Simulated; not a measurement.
# A CdF2/Li2S heterostructure: alignment and tunnelling, part 5 of 5

Is the second crystal in CdF2/Li2S a barrier for electrons, for holes, or both? The lead is CdF2 fluorite(111) and the layer set into it Li2S fluorite(111), on a common net of side 3.96 Å (+2.0 % and -1.9 % against typed lattice constants near PBE's). Layer spacings come from each crystal relaxed along the normal on that net, and the joins take bond lengths estimated from both crystals. The first steps treat the bulk crystals alone. r2SCAN has lattice constants of its own, so the true strain differs.

r2SCAN DFT, plane waves, PAW files (the session's first sound run).

So far. Step 10 (Aligning the bands): The valence offset is +3.40 eV. Inside the windows the averaged potential varies by 0.025 eV at most, within the program's limit of 0.03 eV. By hand: the valence edge lies -0.980 eV from the mean potential in the first crystal and +0.607 eV in the second, and the means differ by +1.814 eV across the join, so the offset is (+0.607) − (-0.980) + (+1.814) = +3.401 eV. Step 12 (Relaxation): The largest force component on a free atom ends at 1.0e-3 eV/Å.

## (13) T(E) with relaxed joins

This step: r2SCAN DFT, plane waves, PAW files; ballistic transmission by layer matching, the first crystal as both leads.

T(E) again on the relaxed positions.

File input.yaml:

```yaml
crystal:
  lattice:
    - [3.96, 0.0, 0.0]
    - [-1.98, 3.429460599, 0.0]
    - [-1.98, 1.143153533, 34.3240515935]
  atoms:
    - { symbol: F, position: [0.0020434844, -0.0020434844, 0.0061287746] }
    - { symbol: Cd, position: [0.340945015, 0.659054985, 0.0228335552] }
    - { symbol: F, position: [0.6807859287, 0.3192140713, 0.042356473] }
    - { symbol: F, position: [0.3621235529, 0.6378764471, 0.0863706587] }
    - { symbol: Cd, position: [0.7023327174, 0.2976672826, 0.1069981521] }
    - { symbol: F, position: [0.0425418819, -0.0425418819, 0.1276256456] }
    - { symbol: F, position: [0.7242479486, 0.2757520514, 0.1727438458] }
    - { symbol: Cd, position: [0.0644571131, -0.0644571131, 0.1933713393] }
    - { symbol: F, position: [0.4046662776, 0.5953337224, 0.2139988328] }
    - { symbol: F, position: [0.0863723443, -0.0863723443, 0.259117033] }
    - { symbol: Cd, position: [0.4265815088, 0.5734184912, 0.2797445265] }
    - { symbol: F, position: [0.7667906733, 0.2332093267, 0.3003720199] }
    - { symbol: F, position: [0.4484967401, 0.5515032599, 0.3454902202] }
    - { symbol: Cd, position: [0.7887059046, 0.2112940954, 0.3661177137] }
    - { symbol: F, position: [0.128915069, -0.128915069, 0.3867452071] }
    - { symbol: F, position: [0.8102526932, 0.1897473068, 0.4307593928] }
    - { symbol: Cd, position: [0.1500936069, -0.1500936069, 0.4502823106] }
    - { symbol: F, position: [0.4889951376, 0.5110048624, 0.4669870912] }
    - { symbol: Li, position: [0.1798244761, -0.1798244761, 0.5394623566] }
    - { symbol: S, position: [0.5184564971, 0.4815435029, 0.5553596892] }
    - { symbol: Li, position: [0.8593762008, 0.1406237992, 0.5781192337] }
    - { symbol: Li, position: [0.5414266803, 0.4585733197, 0.6242738193] }
    - { symbol: S, position: [0.8821189319, 0.1178810681, 0.646351278] }
    - { symbol: Li, position: [0.2226975217, -0.2226975217, 0.6680883837] }
    - { symbol: Li, position: [0.9049345368, 0.0950654632, 0.714802869] }
    - { symbol: S, position: [0.245519311, -0.245519311, 0.7365579329] }
    - { symbol: Li, position: [0.5861040851, 0.4138959149, 0.7583129967] }
    - { symbol: Li, position: [0.2683411002, -0.2683411002, 0.805027482] }
    - { symbol: S, position: [0.60891969, 0.39108031, 0.8267645878] }
    - { symbol: Li, position: [0.9496119416, 0.0503880584, 0.8488420464] }
    - { symbol: Li, position: [0.6316624211, 0.3683375789, 0.894996632] }
    - { symbol: S, position: [0.9725821248, 0.0274178752, 0.9177561766] }
    - { symbol: Li, position: [0.3112141458, -0.3112141458, 0.9336535092] }
kpoints:
  mp_grid: { grid: [8, 8, 1] }
scf:
  occupations: { method: fixed }
  max_iter: 120
hamiltonian:
  xc: r2scan
output:
  eigenvalues: true
  dos: null
  transmission:
    leads: [[7, 10]]
    kpoints: [[0.0, 0.0], [0.2604, 0.2604]]
    e_range: [-1.5, 5.7]
    de: 0.09
  write_potential: true
  write_density: true
  volumetric_format: npy
checkpoint:
  write: relaxed.run
  compress: false
  write_wavefunctions: false
```

Launch:

```sh
$ dft run input.yaml --threads 4 --pin off --max-ram 10240MiB --backend cpu --events-out ev --progress --plain --runs-dir out
```

Numbers of over 12 decimals in the logs are rounded to 6 here.

Output:

```text
[...]
Crystal: 33 atoms, lattice volume = 466.143 Å³
Basis set: ecut = 500 eV, 11849 PW (Γ), exchange–correlation on 120×120×1024 points (64 copies of the dense FFT grid, shifted against one another)
Bands: 165, of which v1, the nominal top of the filled ones, is band 132 counted from 1 (131 counted from 0)
Symmetry: 4 space group operations
k-points: 21 of 64
[...]
SCF iter   1: F=—  HF=-65936.155340 eV  |F-HF|=—  |Δ(HF+E_count)|=         —  Δρ=8.08e-3  dr2=4.88e-1  dr2_τ=4.91e-1  ethr=1.77e-3  ⟨swp⟩=5.0  Hψ=10753  notcnv=0  defer=645
[...]
SCF iter  10: F=-65936.591889 eV  HF=-65936.591889 eV  |F-HF|=4.38e-9  |Δ(HF+E_count)|=   2.82e-8  Δρ=2.03e-6  dr2=1.91e-8  dr2_τ=1.24e-9  ethr=3.79e-11  ⟨swp⟩=13.7  Hψ=16390  notcnv=0
SCF 1 converged in 10 iterations: F = -65936.591889 eV  dr2 = 1.91e-8
[...]
transmission: 12 of 94 steps passed
transmission: 20 of 94 steps passed
[...]
transmission: 94 of 94 steps passed
SCF converged after 10 iterations
Free energy (F): -65936.591889 eV
[...]
Internal energy: -65936.591889 eV  (E = F + TS)
E sigma→0 (E₀):  -65936.591889 eV
Fermi energy:    5.178579 eV
[...]
--- Band table (eV; the first three rows and the last of 21) ---
  k-point 0: bands = [... 128 lower, 5.0505, 5.1547, 5.1770, 5.1770, 6.4468, 6.7179, 7.2401, 8.1166, ... 29 higher]
  k-point 1: bands = [... 128 lower, 4.8729, 4.9482, 5.1055, 5.1786, 6.8609, 7.0583, 7.5360, 8.3503, ... 29 higher]
  k-point 2: bands = [... 128 lower, 4.6963, 4.8071, 4.9052, 5.0773, 7.8223, 7.8886, 8.3127, 8.9969, ... 29 higher]
  k-point 20: bands = [... 128 lower, 4.3686, 4.6207, 4.7599, 4.8976, 9.0156, 9.0759, 9.3983, 9.9118, ... 29 higher]
--- Transmission ---
  basis      : 151 plane waves across, 47 finite elements along
  points     : 2, as listed
[...]
channels       : 0.000000e0 a spin
[...]
slowest decay  : 0.2241 /Å at (0.0000, 0.0000)
  junction   : crystal 0 to crystal 0, 8.12 to 39.48 Å
    transmission   : 0.000000e0 a spin
[...]
```

It took 37 s on 4 threads of Intel Xeon 6975P-C (Granite Rapids), shared host; peak memory 3.7 GiB; 2.4 min of CPU time.

The run converged, but its result is set aside: the leads' potential steps by 271 meV from one period to the next, far too much for a lead.

## (14) Band offsets on the relaxed joins

This step: Band offsets by the line-up of averaged potentials, r2SCAN DFT, plane waves, PAW files.

The spacings at the joins set the interface dipole, so the alignment is repeated on the relaxed stack.

File align.yaml:

```yaml
offset:
  left: { bulk: { run: CdF2.run }, window: [5.209, 11.139], period: 2.9647 }
  right: { bulk: { run: Li2S.run }, window: [22.502, 27.999], period: 3.3071 }
  interface: { run: relaxed.run, axis: 3 }
```

Launch:

```sh
$ dft align-bands align.yaml -- --threads 4 --pin off
```

Output:

```text
valence offset +2.255 eV, conduction offset +2.380 eV (right less left)
[...]
line-up +0.6680 eV
  of the cell's run: about 25.250 Å the layers do not repeat within 5 % of the period of 3.3071 Å: give the distance after which they repeat, and run the bulk at this side's strain; the potential's macroscopic average varies by 0.4615 eV from 22.502 to 27.999 Å, more than 0.03 eV: the crystal is too thin there to have an interior, or the window reaches out of it, or the period is not the layers'
```

Run time: 0.07 s. Hardware: 4 threads.

The run converged, but its result is set aside: the program warns that the relaxed layers no longer repeat like the bulk that they are aligned to.

## (15) Outcome

```yaml
valence_band_offset_barrier_less_lead: 3.40 eV
conduction_band_offset_barrier_less_lead: 3.53 eV
```

**Reading.** On joins as laid the valence offset is +3.40 eV and the conduction offset +3.53 eV. The gaps are staggered (type II): the layer blocks electrons and collects holes. The offsets join the lowest edges, whatever their valley, so carriers of one wavevector can meet a higher barrier. The offsets come from joins as laid, and relaxing such joins gained 2.0 eV, so they can move by tenths of an eV. r2SCAN still narrows gaps, if less than LDA and GGA do, and that error enters the offsets. The transmission is the mean over the listed wavevectors alone, without spin-orbit coupling.

[Logs are printed without paths, hosts, clocks, repeated set-up lines and the standing remarks that a program may print on its own settings, such as how far it seeks lower states.]

[Hosts, paths, dates, database ids (printed as entryN), source tags and the programs' standing remarks are cut or masked in the printed files.]
